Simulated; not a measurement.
# Na on Ru(0001): change of the work function, part 2 of 2

Aim: the work function of Ru(0001) at several coverages of Na (hcp site), and the dipole that each adsorbate carries.

Plane-wave DFT, PBE, built-in PAW (the session's first sound run).

So far, work function, upper face (eV): step 2 (the clean slab) 5.03; step 3 (37 atoms, coverage 0.111 ML, cell 3x3) 2.87; step 4 (17 atoms, coverage 0.25 ML, cell 2x2) 1.77.

### 6. The slab at 0.25 ML, atoms frozen

This step: plane-wave DFT, PBE, built-in PAW.

To see where the charge goes, the covered slab, the bare substrate and the adsorbate layer are each run at the same frozen positions and on the same grid.

File input.yaml:

```yaml
crystal:
  lattice:
    - [5.4, 0.0, 0.0]
    - [2.7, 4.6765371804, 0.0]
    - [0.0, 0.0, 27.2585486559]
  atoms:
    - { symbol: Ru, position: [0.3333333333, 0.3333333333, 0.3301716505] }
    - { symbol: Ru, position: [0.0, 0.0, 0.4086204347] }
    - { symbol: Ru, position: [0.3333333333, 0.3333333333, 0.4880670604] }
    - { symbol: Ru, position: [0.0, 0.0, 0.5650243069] }
    - { symbol: Ru, position: [0.3333333333, 0.8333333333, 0.3301716505] }
    - { symbol: Ru, position: [0.0, 0.5, 0.4086204347] }
    - { symbol: Ru, position: [0.3327397466, 0.8336301267, 0.487617094] }
    - { symbol: Ru, position: [-0.0037971236, 0.5018985618, 0.5641467663] }
    - { symbol: Ru, position: [0.8333333333, 0.3333333333, 0.3301716505] }
    - { symbol: Ru, position: [0.5, 0.0, 0.4086204347] }
    - { symbol: Ru, position: [0.8336301267, 0.3327397466, 0.487617094] }
    - { symbol: Ru, position: [0.5018985618, -0.0037971236, 0.5641467663] }
    - { symbol: Ru, position: [0.8333333333, 0.8333333333, 0.3301716505] }
    - { symbol: Ru, position: [0.5, 0.5, 0.4086204347] }
    - { symbol: Ru, position: [0.8336301267, 0.8336301267, 0.487617094] }
    - { symbol: Ru, position: [0.5018985618, 0.5018985618, 0.5641467663] }
    - { symbol: Na, position: [0.3333333333, 0.3333333333, 0.6576550363] }
kpoints:
  mp_grid: { grid: [7, 7, 1] }
hamiltonian:
  xc: pbe
scf:
  occupations: { method: fermi_dirac, width: 0.1 }
  convergence: { dr2_threshold: 1.0e-08 }
efield:
  axis: 3
  dipole_correction: true
  ramp_position: 0.97
  ramp_width: 0.06
output:
  write_potential: true
  write_density: true
  volumetric_format: npy
```

Launch:

```bash
> dft run input.yaml --threads 8 --pin off --max-ram 12288MiB --backend cpu --events-out ev --progress --plain --runs-dir out
```

The job ended after 9 s (8 threads of Intel Xeon 6975P-C (Granite Rapids), shared host; peak memory 3.9 GiB).

Numbers from this step:

* energy at zero smearing: -95537.8871 eV
* work function, upper face: 1.779 eV
* dipole along the normal: 0.4581 e·Å
* step between the vacuum levels: -3.282 eV

The work function of the upper face is 1.78 eV.

### 7. The substrate of the 0.25 ML cell alone

System of this step: Na/Ru(0001), substrate alone, atoms held. The cell holds 16 atoms: 16 Ru. Cell: a = 5.400 Å, b = 5.400 Å, c = 27.259 Å, α = 90.0°, β = 90.0°, γ = 60.0°. Vacuum lies along c.

The second part, atoms unmoved.

Changes to input.yaml since step 6:

```diff
@@ -22,3 +22,2 @@
     - { symbol: Ru, position: [0.5018985618, 0.5018985618, 0.5641467663] }
-    - { symbol: Na, position: [0.3333333333, 0.3333333333, 0.6576550363] }
 kpoints:
```

Wall time 8.4 s (8 threads); peak memory 3.7 GiB; 61 s of CPU time.

This step gave:

```
energy at zero smearing        : -94050.5618 eV
work function, upper face      : 5.047 eV
work function, lower face      : 5.077 eV
dipole along the normal        : 0.004179 e·Å
step between the vacuum levels : -0.02994 eV
```

The work function of the upper face is 5.05 eV.

### 8. The adsorbate layer of the 0.25 ML cell alone

System of this step: Na/Ru(0001), adsorbate layer alone, atoms held. The cell holds 1 atom: 1 Na. Its edges and angles: a = 5.400 Å, b = 5.400 Å, c = 27.259 Å, α = 90.0°, β = 90.0°, γ = 60.0°. Vacuum lies along c.

The third part; a free layer of atoms may carry a moment, so spin is on.

input.yaml, the sections that differ from step 7:

```yaml
crystal:
  lattice:
    - [5.4, 0.0, 0.0]
    - [2.7, 4.6765371804, 0.0]
    - [0.0, 0.0, 27.2585486559]
  atoms:
    - { symbol: Na, position: [0.3333333333, 0.3333333333, 0.6576550363], spin: 1.0 }
magnetization:
  spin_polarized: true
# kpoints, hamiltonian, scf, efield, output: as in step 7
```

Elapsed: 1.7 s, on 8 threads; peak memory 1.1 GiB; 11 s of CPU time.

This step gave:

| Item | Value |
| --- | --- |
| energy at zero smearing | -1485.6260 eV |
| work function, upper face | 2.855 eV |
| dipole along the normal | 2.01e-6 e·Å |

At this spacing and smearing the free layer keeps no moment.

### 9. Density difference at 0.25 ML

This step: plane-wave DFT, PBE, built-in PAW; density difference on adsorption.

The densities of the parts are taken from that of the whole and averaged over planes; the first moment of what is left gives the step in the potential.

This step gave:

```yaml
largest_charge_moved: 0.009210 e/Å²
potential_step_from_the_moved_charge: -3.252 eV
```

The electron density difference oscillates, so the rows of the table below give means over windows of 1 Å about each position, cut where the curve ends. Its maxima inside the range that stand out by 2 % of the span (Å: e/Å³): 9.1: 2.9e-4, 12.9: 0.00165, 13.6: 0.00134, 15.3: 0.00223, 16.6: 0.0129. Its minima: 12.2: -2.4e-4, 13.3: -0.00256, 15.0: -0.00429, 15.8: -0.00753, 18.9: -0.00484.

Planar mean, whole system less its parts. The electron density difference by z; means over each step:

| z (Å) | electron density difference (e/Å³) |
| --- | --- |
| 4 | -3.9e-7 |
| 5 | -3.1e-6 |
| 6 | -1.8e-5 |
| 7 | -4.6e-5 |
| 8 | 7.3e-5 |
| 9 | 1.1e-5 |
| 10 | -2.0e-5 |
| 11 | -6.8e-5 |
| 12 | -1.1e-4 |
| 13 | -1.7e-4 |
| 14 | 3.5e-4 |
| 15 | -9.8e-4 |
| 16 | 0.00131 |
| 17 | 0.00871 |
| 18 | -0.00196 |
| 19 | -0.00440 |
| 20 | -0.00211 |
| 21 | -4.8e-4 |
| 22 | -7.8e-5 |
| 23 | -9.5e-6 |
| 24 | -5.7e-7 |

Planar mean, whole system less its parts. The electrons moved below z by z:

| z (Å) | electrons moved below z (e/Å²) |
| --- | --- |
| 4 | -1.6e-7 |
| 5 | -1.5e-6 |
| 6 | -1.0e-5 |
| 7 | -4.9e-5 |
| 8 | -3.1e-5 |
| 9 | 1.2e-5 |
| 10 | 3.5e-5 |
| 11 | -2.1e-5 |
| 12 | -1.2e-4 |
| 13 | 3.7e-4 |
| 14 | 5.5e-5 |
| 15 | -8.5e-4 |
| 16 | -0.00316 |
| 17 | 0.00696 |
| 18 | 0.00859 |
| 19 | 0.00446 |
| 20 | 0.00115 |
| 21 | 2.0e-4 |
| 22 | 2.6e-5 |
| 23 | 1.9e-6 |
| 24 | -3.2e-7 |

### 10. The same run with other settings

This step: plane-wave DFT, PBE, built-in PAW, but for the change named below.

System of this step: Na/Ru(0001). The cell holds 17 atoms: 16 Ru and 1 Na. Cell: a = 5.400 Å, b = 5.400 Å, c = 27.259 Å, α = 90.0°, β = 90.0°, γ = 60.0°. Vacuum lies along c.

A run with a changed input: it repeats the earlier run at 0.25 ML with crystal.symmetry to detect: false and hamiltonian.xc from pbe to lda; its output block differs too.

File input.yaml:

```yaml
crystal:
  lattice:
    - [5.4, 0.0, 0.0]
    - [2.7, 4.6765371804, 0.0]
    - [0.0, 0.0, 27.2585486559]
  atoms:
    - { symbol: Ru, position: [0.3333333333, 0.3333333333, 0.3301716505] }
    - { symbol: Ru, position: [0.0, 0.0, 0.4086204347] }
    - { symbol: Ru, position: [0.3333333333, 0.3333333333, 0.4878333117] }
    - { symbol: Ru, position: [0.0, 0.0, 0.5641239072] }
    - { symbol: Ru, position: [0.3333333333, 0.8333333333, 0.3301716505] }
    - { symbol: Ru, position: [0.0, 0.5, 0.4086204347] }
    - { symbol: Ru, position: [0.3333333333, 0.8333333333, 0.4878333117] }
    - { symbol: Ru, position: [0.0, 0.5, 0.5641239072] }
    - { symbol: Ru, position: [0.8333333333, 0.3333333333, 0.3301716505] }
    - { symbol: Ru, position: [0.5, 0.0, 0.4086204347] }
    - { symbol: Ru, position: [0.8333333333, 0.3333333333, 0.4878333117] }
    - { symbol: Ru, position: [0.5, 0.0, 0.5641239072] }
    - { symbol: Ru, position: [0.8333333333, 0.8333333333, 0.3301716505] }
    - { symbol: Ru, position: [0.5, 0.5, 0.4086204347] }
    - { symbol: Ru, position: [0.8333333333, 0.8333333333, 0.4878333117] }
    - { symbol: Ru, position: [0.5, 0.5, 0.5641239072] }
    - { symbol: Na, position: [0.3333333333, 0.3333333333, 0.6698283495] }
  symmetry: { detect: false }
kpoints:
  mp_grid: { grid: [7, 7, 1] }
hamiltonian:
  xc: lda
scf:
  occupations: { method: fermi_dirac, width: 0.1 }
  convergence: { dr2_threshold: 1.0e-08 }
efield:
  axis: 3
  dipole_correction: true
  ramp_position: 0.97
  ramp_width: 0.06
relax:
  f_tol: 0.02
  max_steps: 60
  constraints: [{ sites: [0, 1, 4, 5, 8, 9, 12, 13] }]
output:
  bader: true
  dos: { projected: true, e_range: [-8, 4] }
  write_potential: true
  write_density: true
  volumetric_format: npy
```

Elapsed: 2.2 min, on 8 threads; peak memory 5.5 GiB.

The steps of the relaxation:

| step | energy less that of the first step (eV) | largest force component (eV/Å) |
| --- | --- | --- |
| 1 | 0.0000 | 0.8537 |
| 2 | -0.2429 | 0.7384 |
| 3 | -0.3576 | 0.3831 |
| 4 | -0.3813 | 0.2054 |
| 5 | -0.3888 | 0.0301 |
| 6 | -0.3890 | 0.0069 |

The atoms that moved most (Å):

| atom | dx | dy | dz | length |
| --- | --- | --- | --- | --- |
| Na17 | -0.002 | 0.006 | -0.540 | 0.540 |
| Ru8 | -0.021 | 0.012 | -0.119 | 0.122 |
| Ru16 | 0.021 | 0.012 | -0.119 | 0.122 |
| Ru12 | 0.000 | -0.023 | -0.119 | 0.121 |
| Ru4 | 0.000 | 0.000 | -0.099 | 0.099 |
| Ru11 | 0.000 | -0.004 | -0.070 | 0.070 |
| Ru15 | 0.004 | 0.002 | -0.070 | 0.070 |
| Ru7 | -0.004 | 0.002 | -0.070 | 0.070 |

The relaxed structure:

```xyz
17
Lattice="5.4000 0.0000 0.0000 2.7000 4.6765 0.0000 0.0000 0.0000 27.2585" Properties=species:S:1:pos:R:3
Ru    2.7000    1.5588    9.0000
Ru    0.0000    0.0000   11.1384
Ru    2.7000    1.5589   13.2396
Ru    0.0000    0.0000   15.2781
Ru    4.0500    3.8971    9.0000
Ru    1.3500    2.3383   11.1384
Ru    4.0461    3.8994   13.2275
Ru    1.3293    2.3501   15.2578
Ru    5.4000    1.5588    9.0000
Ru    2.7000    0.0000   11.1384
Ru    5.4000    1.5544   13.2275
Ru    2.7001   -0.0233   15.2580
Ru    6.7500    3.8971    9.0000
Ru    4.0500    2.3383   11.1384
Ru    6.7539    3.8994   13.2275
Ru    4.0705    2.3499   15.2579
Na    2.6978    1.5645   17.7187
```

This step gave:

```
energy at zero smearing        : -93589.9059 eV
work function, upper face      : 2.035 eV
work function, lower face      : 5.438 eV
dipole along the normal        : 0.4749 e·Å
step between the vacuum levels : -3.403 eV
```

The density of states has structure finer than the step of the table below, so its rows give means over 0.5 eV, whole bins alone (the curve runs from -8 to 1.98 eV). Peaks (eV: height): -4.21: 52.9, -3.55: 60.1, -3.22: 53.5, -2.08: 47.9, -0.45: 45.9, 1.08: 45.5, 1.50: 43.1.

Table of density of states by energy, zero at the Fermi level; means over each step:

| energy (eV) | density of states (states/eV a cell) |
| --- | --- |
| -7.5 | 0.639 |
| -7.0 | 0.955 |
| -6.5 | 2.00 |
| -6.0 | 14.4 |
| -5.5 | 20.8 |
| -5.0 | 14.9 |
| -4.5 | 22.9 |
| -4.0 | 19.6 |
| -3.5 | 16.9 |
| -3.0 | 24.9 |
| -2.5 | 21.9 |
| -2.0 | 32.4 |
| -1.5 | 24.2 |
| -1.0 | 15.7 |
| -0.5 | 20.4 |
| 0.0 | 17.9 |
| 0.5 | 18.8 |
| 1.0 | 24.0 |
| 1.5 | 27.2 |

Projected DOS per atom over height of the atomic layer and energy from the Fermi level. Layers: Ru4 Ru4 Ru4 Ru4 Na from below.

Ten even steps from '0' (0.00 states/eV) to '9' (2.43 states/eV), each cell a mean:
```
34442
57752
65552
54350
63350
63351
53241
65460
96690
64470
66670
34430
44440
46540
55450
34430
27830
15620
01100
00000
00000
00000
```
Columns: height of the atomic layer (Å) from 9 to 17.7 (not evenly spaced); rows upwards: energy from the Fermi level (eV) from -7.96 to 1.95.

| quantity | this run | earlier run | difference |
| --- | --- | --- | --- |
| work function, upper face (eV) | 2.035 | 1.774 | 0.26 |
| work function, lower face (eV) | 5.438 | 5.061 | 0.38 |
| dipole along the normal (e·Å) | 0.4749 | 0.4587 | 0.016 |

What moves beyond 0.01 in its unit (for the dipole 0.5 % and 5e-5 e·Å): work function, lower face (+0.377 eV), work function, upper face (+0.26 eV) and dipole along the normal (+0.0163 e·Å).

### 11. A changed input: hamiltonian.xc = "lda"

System of this step: Ru(0001). The cell holds 4 atoms: 4 Ru. Cell: a = 2.700 Å, b = 2.700 Å, c = 24.415 Å, α = 90.0°, β = 90.0°, γ = 60.0°. Vacuum lies along c.

Another changed input: it repeats the earlier run at 0 ML with hamiltonian.xc from pbe to lda.

input.yaml, the sections that differ from step 10:

```yaml
crystal:
  lattice:
    - [2.7, 0.0, 0.0]
    - [1.35, 2.3382685902, 0.0]
    - [0.0, 0.0, 24.4152]
  atoms:
    - { symbol: Ru, position: [0.6666666667, 0.6666666667, 0.3686228251] }
    - { symbol: Ru, position: [0.0, 0.0, 0.4562076084] }
    - { symbol: Ru, position: [0.6666666667, 0.6666666667, 0.5437923916] }
    - { symbol: Ru, position: [0.0, 0.0, 0.6313771749] }
kpoints:
  mp_grid: { grid: [13, 13, 1] }
relax:
  f_tol: 0.02
  max_steps: 60
  constraints: [{ sites: [0, 1] }]
output:
  write_potential: true
  write_density: true
  volumetric_format: npy
# hamiltonian, scf, efield: as in step 10
```

It took 2.6 s on 8 threads; peak memory 0.63 GiB.

Step by step:

| step | energy less that of the first step (eV) | largest force component (eV/Å) |
| --- | --- | --- |
| 1 | 0.0000 | 1.1838 |
| 2 | -0.0818 | 0.4340 |
| 3 | -0.0890 | 0.0191 |

The run keeps the 6 symmetry operations that it works with, so distortions that break them were not tested.

The atoms that moved most (Å):

| atom | dx | dy | dz | length |
| --- | --- | --- | --- | --- |
| Ru4 | 0.000 | 0.000 | -0.162 | 0.162 |
| Ru3 | 0.000 | 0.000 | -0.044 | 0.044 |

The relaxed structure:

```xyz
4
Lattice="2.7000 0.0000 0.0000 1.3500 2.3383 0.0000 0.0000 0.0000 24.4152" Properties=species:S:1:pos:R:3
Ru    2.7000    1.5588    9.0000
Ru    0.0000    0.0000   11.1384
Ru    2.7000    1.5588   13.2332
Ru    0.0000    0.0000   15.2532
```

This step gave:

```
energy at zero smearing        : -23030.5539 eV
work function, upper face      : 5.365 eV
work function, lower face      : 5.434 eV
dipole along the normal        : 0.002423 e·Å
step between the vacuum levels : -0.06945 eV
```

| quantity | this run | earlier run | difference |
| --- | --- | --- | --- |
| work function, upper face (eV) | 5.365 | 5.030 | 0.34 |
| work function, lower face (eV) | 5.434 | 5.061 | 0.37 |
| dipole along the normal (e·Å) | 0.002423 | 0.001092 | 0.0013 |

What moves beyond 0.01 in its unit (for the dipole 0.5 % and 5e-5 e·Å): work function, lower face (+0.374 eV), work function, upper face (+0.335 eV) and dipole along the normal (+0.00133 e·Å).

### 12. Summary of results

```yaml
work_function_of_the_clean_face: 5.03 eV
work_function_at_0p11_ml: 2.87 eV
work_function_at_0p25_ml: 1.77 eV
dipole_per_adsorbate_at_0p11_ml_positive_end_outwards: 3.27 D
step_of_the_potential_from_the_moved_charge_at_0p25_ml_upper_less_lower_side_atoms_held: -3.25 eV
```

In words: Na lowers the work function of Ru(0001) at the lowest coverage, by 2.16 eV: the adsorbate layer has its positive end outwards. The slab has 4 layers, at the tabulated experimental lattice constant, one starting site was run, and quantum-size effects of a slab this thin can reach one or two tenths of an eV.

[Logs are printed without paths, hosts, clocks, repeated set-up lines and the standing remarks that a program may print on its own settings, such as how far it seeks lower states.]

[Hosts, paths, dates, database ids (printed as entryN), source tags and the programs' standing remarks are cut or masked in the printed files.]

[Maps of the electrostatic potential energy from the program leave out the sawtooth potential of an applied field or a dipole correction, so their vacuum need not be flat; planar profiles and work functions include it.]

[The density of states shown here was stored with 400 of the rows of the run's finer table, so its peaks can read low, often by over a quarter, or be missed, and its means over a window can be off by a tenth or more.]
